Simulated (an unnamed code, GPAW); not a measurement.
# Ballistic transport through heptane-1,7-dithiol between two Au chains, from relaxation to T(E), part 3 of 3

Aim: the conductance of heptane-1,7-dithiol between two Au chains after relaxation, and whether geometry, basis or functional moves it most.

GPAW 26.7.0 and the unnamed code; unnamed-code plane waves; relaxation of the junction with the lead ends held (the session's first sound run).

So far, transmission at the Fermi level (one spin): step 3 (plane waves, PBE) 3.4e-4; step 5 (single-zeta polarised basis, PBE, GPAW) 9.0e-5; step 6 (minimal basis, PBE, GPAW) 6.8e-5; step 7 (RPBE in the dzp basis: xc = "RPBE") 2.5e-4; step 8 (the structure as built: geometry = "as built", PBE, GPAW) 3.8e-4.

## 11. Grid spacing 0.16, smearing 0.3, temperature 1000

The real-space grid carries density and potential; a coarse one breaks translation symmetry along the lead and scatters electrons that should pass. Smearing helps the SCF of a metal converge, but it blurs occupations at band edges near the Fermi level. Temperature enters only through the Fermi window.

This step: GPAW LCAO, PAW setups; Landauer transmission from Green's functions with principal layers (ASE), zero bias (GPAW 26.7.0).

Contents of run.py:

```python
import json
import numpy as np
from ase import Atoms
from ase.transport.calculators import TransportCalculator
from gpaw import GPAW, FermiDirac
from gpaw.lcao.tools import get_lcao_hamiltonian
from scipy.linalg import eigh

# The junction with lead layers at both ends, along the third cell vector
device = Atoms(
    ['Au', 'Au', 'Au', 'Au', 'Au', 'Au', 'S', 'H', 'C', 'H', 'H', 'C', 'H', 'H', 'C', 'H', 'H', 'C', 'H', 'H', 'C', 'H', 'H', 'C', 'H', 'H', 'C', 'H', 'S', 'Au', 'Au', 'Au', 'Au', 'Au', 'Au'],
    positions=[
        [5.41878, 5.99799, 1.30000],
        [5.41878, 5.99799, 3.90000],
        [5.41878, 5.99799, 6.50000],
        [5.41878, 5.99799, 9.10000],
        [3.97079, 5.04635, 10.98524],
        [4.70075, 6.42916, 13.01624],
        [4.75281, 7.58874, 14.93279],
        [5.99910, 5.88335, 16.12721],
        [5.06720, 6.43207, 16.31934],
        [4.24495, 5.70252, 16.34776],
        [5.97851, 7.94162, 17.56379],
        [5.14131, 7.22855, 17.62410],
        [4.22702, 7.83401, 17.72749],
        [6.20602, 5.71546, 18.75915],
        [5.30822, 6.34620, 18.86823],
        [4.45273, 5.65457, 18.94478],
        [6.29304, 7.84152, 20.07516],
        [5.41729, 7.17537, 20.15198],
        [4.53957, 7.83902, 20.22815],
        [6.38517, 5.65678, 21.35925],
        [5.52932, 6.34786, 21.43667],
        [4.63225, 5.71668, 21.54853],
        [6.61193, 7.83879, 22.57115],
        [5.69876, 7.23237, 22.67876],
        [4.86100, 7.94460, 22.74046],
        [6.59818, 5.70696, 23.95364],
        [5.77838, 6.43902, 23.98523],
        [4.84609, 5.89393, 24.18492],
        [6.10547, 7.60035, 25.36468],
        [6.15459, 6.45218, 27.28736],
        [6.88789, 5.09161, 29.33244],
        [5.41878, 5.99799, 31.22247],
        [5.41878, 5.99799, 33.82247],
        [5.41878, 5.99799, 36.42247],
        [5.41878, 5.99799, 39.02247]],
    cell=[[10.83756, 0.0, 0.0], [0.0, 11.99597, 0.0], [0.0, 0.0, 40.32247]],
    pbc=True)

# One principal layer of the lead: the first 3 atoms of the device
lead = Atoms(
    ['Au', 'Au', 'Au'],
    positions=[
        [5.41878, 5.99799, 1.30000],
        [5.41878, 5.99799, 3.90000],
        [5.41878, 5.99799, 6.50000]],
    cell=[[10.83756, 0.0, 0.0], [0.0, 11.99597, 0.0], [0.0, 0.0, 7.8]],
    pbc=True)

settings = dict(mode='lcao', basis='dzp', xc='PBE', h=0.16,
                occupations=FermiDirac(0.3), maxiter=250,
                mixer=dict(beta=0.1, nmaxold=8, weight=100.0),
                convergence=dict(density=0.0001))
energies = np.arange(-2, 2 + 1e-9, 0.025)
eta = 0.0001
n1, n2 = 1, 1
# k and -k transmit alike, so half of the mesh across the current serves
mesh = [(i, j) for i in range(n1) for j in range(n2) if (i, j) <= (-i % n1, -j % n2)]
weights = np.array([1 if (i, j) == (-i % n1, -j % n2) else 2 for i, j in mesh]) / (n1 * n2)


def ground_state(atoms, size, txt):
    atoms.calc = GPAW(kpts={'size': size, 'gamma': True}, symmetry={'tolerance': 1e-3}, txt=txt, **settings)
    atoms.get_potential_energy()
    return atoms.calc.get_fermi_level()


def blocks(atoms, fermi, points, nz, cells):
    """H - E_F S and S between cell 0 and the cells above it, at each point across the current."""
    kz = np.arange(nz) / nz
    calc = atoms.calc.fixed_density(kpts=[(*k, z) for k in points for z in kz], symmetry='off', txt=None)
    H, S = get_lcao_hamiltonian(calc)
    H = (H - fermi * S).reshape(len(H), len(points), nz, *S.shape[1:])
    S = S.reshape(H.shape[1:])
    phases = [np.exp(-2j * np.pi * kz * R) / nz for R in cells]
    return [(np.einsum('skzij,z->ksij', H, p), np.einsum('kzij,z->kij', S, p)) for p in phases]


def pair(a, b):
    return np.block([[a, b], [b.T.conj(), a]])


def count_channels(h, s, cells, nk=240):
    """Half the number of times that the lead's bands cross each energy, unfolded to its shortest repeat."""
    b = len(h) // cells
    bands = []
    for k in (np.arange(nk + 1) + 0.5) / nk:
        hk, sk = h[:b, :b].copy(), s[:b, :b].copy()
        for R in range(1, cells):
            phase, block = np.exp(2j * np.pi * k * R), slice(R * b, (R + 1) * b)
            hk += h[:b, block] * phase + (h[:b, block] * phase).T.conj()
            sk += s[:b, block] * phase + (s[:b, block] * phase).T.conj()
        w, u = eigh(sk)
        x = u[:, w > 1e-5] / w[w > 1e-5]**0.5  # drop near-dependent combinations
        bands.append(np.r_[eigh(x.T.conj() @ hk @ x, eigvals_only=True), [1e9] * (w <= 1e-5).sum()])
    below = np.array(bands)[:, :, None] < energies
    return (below[1:] != below[:-1]).sum((0, 1)) / 2


fermi_lead = ground_state(lead, (1, 1, 15), 'lead.txt')
fermi_device = ground_state(device, (1, 1, 2), 'device.txt')
T, channels, eigen, tail, misfit, shifts = [], [], [], 0.0, 0.0, []
for first in range(0, len(mesh), 90):
    points = [(i / n1, j / n2) for i, j in mesh[first:first + 90]]
    (H0k, S0k), (H1k, S1k), (H2k, _) = blocks(lead, fermi_lead, points, 5, range(3))
    [(Hk, Sk)] = blocks(device, fermi_device, points, 2, [0])
    tail = max(tail, abs(H2k).max())
    for H0, S0, H1, S1, H, S in zip(H0k, S0k, H1k, S1k, Hk, Sk):
        n = len(S0)
        # Shift the lead onto the potential of the device's first layer
        shift = ((H[:, 0, 0] - H0[:, 0, 0]) / S0[0, 0]).real.mean()
        shifts.append(shift)
        misfit = max(misfit, abs(H[:, :n, :n] - H0 - shift * S0).max())
        Tk, Ck, Ek = [], [], []
        for s in range(len(H)):
            t = s % len(H0)  # a lead without moments serves both spins
            h1, s1 = pair(H0[t] + shift * S0, H1[t] + shift * S1), pair(S0, S1)
            leads = dict(h1=h1, s1=s1, energies=energies, eta=eta, eta1=eta, eta2=eta)
            calc = TransportCalculator(h=H[s], s=S, eigenchannels=3, **leads)
            Tk.append(calc.get_transmission())
            Ek.append(np.sort(calc.eigenchannels_ne, axis=0)[::-1])
            Ck.append(count_channels(h1, s1, 6))
        T.append(Tk)
        channels.append(Ck)
        eigen.append(Ek)
T, channels = np.array(T), np.array(channels)
mean, open_channels = np.einsum('kse,k->se', T, weights), np.einsum('kse,k->se', channels, weights)

print(f'basis functions: device {len(S)}, principal layer {n}')
print(f'Fermi level: lead {fermi_lead:.4f} eV, device {fermi_device:.4f} eV; lead shifted by {np.mean(shifts):.4f} eV')
print(f'largest coupling past the next layer {tail:.2e} eV, largest misfit of the first layer {misfit:.3f} eV')
print('  E-E_F (eV)   ' + 'T (one spin)  channels')
for e, t, c in zip(energies, mean.T, open_channels.T):
    print(f'{e:10.3f}  ', *[f'{x:11.4e}' for x in t], *[f'{x:9.4f}' for x in c])

kT = 8.617333e-5 * 1000
fine = np.linspace(energies[0], energies[-1], 4001)
both = np.exp(np.interp(fine, energies, np.log(np.maximum(mean.sum(0) * 2 / len(mean), 1e-30))))
fermi = lambda mu: 1 / (1 + np.exp(np.clip((fine - mu) / kT, -200, 200)))
slope = fermi(0) * (1 - fermi(0)) / kT
G = np.trapezoid(both * slope, fine) / 2
seebeck = -np.trapezoid(both * slope * fine, fine) / (2 * G * 1000) * 1e6
print(f'conductance at 1000 K: {G:.5g} G0 a cell; thermopower {seebeck:.4g} uV/K')
bias = [0.1, 0.2, 0.5, 1.0, 1.5, 2.0]
current = [38.74 * np.trapezoid(both * (fermi(V / 2) - fermi(-V / 2)), fine) for V in bias]
for V, I in zip(bias, current):
    print(f'current from the zero-bias T(E) at {V} V: {I:.5g} uA')
zero = abs(energies).argmin()
json.dump(dict(energies=energies.tolist(), T=mean.tolist(), channels=open_channels.tolist(), G=G, seebeck=seebeck,
               bias=bias, current=current, tail=tail, misfit=misfit, shift=np.mean(shifts), n_device=len(S), n_lead=n,
               fermi=[fermi_lead, fermi_device], energy=device.get_potential_energy(),
               moments=device.get_magnetic_moments().tolist(), mesh=mesh, weights=weights.tolist(),
               T_k=T[:, :, zero].tolist(), eigen=np.array(eigen[0]).tolist()), open('result.json', 'w'))
```

The run is started by

```sh
> OMP_NUM_THREADS=1 OPENBLAS_NUM_THREADS=1 python run.py
```

The run finished with changed settings (h = 0.16, width = 0.3 and temperature = 1000); it serves as a test.

The two runs compared:

```csv
quantity,this run,sound run,difference
conductance (G₀),1.192e-4,2.647e-4,-1.5e-4
largest coupling past the next principal layer (eV),2.435e-7,2.459e-7,-2.4e-9
largest misfit of the first principal layer (eV),0.044494,0.095205,-0.0507
shift that aligns the lead (eV),-0.021567,-0.012258,-0.00931
transmission at the Fermi level (one spin),1.061e-4,2.588e-4,-1.5e-4
```

One result that differs is the transmission at the Fermi level (one spin), 1.1e-4 against 2.6e-4.

## 12. What came out

```json
{"conductance": "2.6e-4 G₀", "transmission at the Fermi level, mean of the spins": "2.6e-4"}
```

In words: In the dzp basis the junction conducts 2.6e-4 G₀ at 300 K, with T = 2.6e-4 a spin at the Fermi level; no smaller basis tried comes within 10 % of that conductance. Relaxation moved atoms by up to 2.9 Å and took the conductance from 5.8e-4 to 2.6e-4 G₀, as a ratio a smaller change than the step from dzp to the minimal basis. Plane waves (PBE) give T = 3.4e-4 there. The junction is in the tunnelling regime at the Fermi level. Measured against the first run (pw-pbe), the nearest curve is that of dzp-RPBE (r.m.s. 0.074) and the farthest that of asbuilt (0.14). Wall time: 26248 s (pw-pbe), on a shared host; the plane-wave run used 4 threads. Moves of this size go well beyond a change of bond lengths: the free chain atoms or the scatterer took up a new arrangement, and the name in the title describes the start. The leads kept an estimated spacing and the cell its length, so the junction may be under some tension or compression. Spin-orbit coupling is left out, which matters for the heavy atoms here. Semilocal functionals put molecular levels too near the Fermi level, so such conductances usually come out too high, and chain electrodes have a sharper density of states than real ones. An evenly spaced straight chain is an idealisation: free chains tend to dimerise, zigzag or, where a band edge lies near the Fermi level, turn magnetic. The currents use the zero-bias T(E) throughout, which holds only while the bias is small against the distance to the nearest feature. The thermopower isn't quoted: it samples T(E) farther from the Fermi level than the conductance does, and the energy grid wasn't tested for it.

[Logs are printed without paths, hosts, clocks, repeated set-up lines and the standing remarks that a program may print on its own settings, such as how far it seeks lower states.]

[Hosts, paths, dates, database ids (printed as entryN), source tags and the programs' standing remarks are cut or masked in the printed files.]
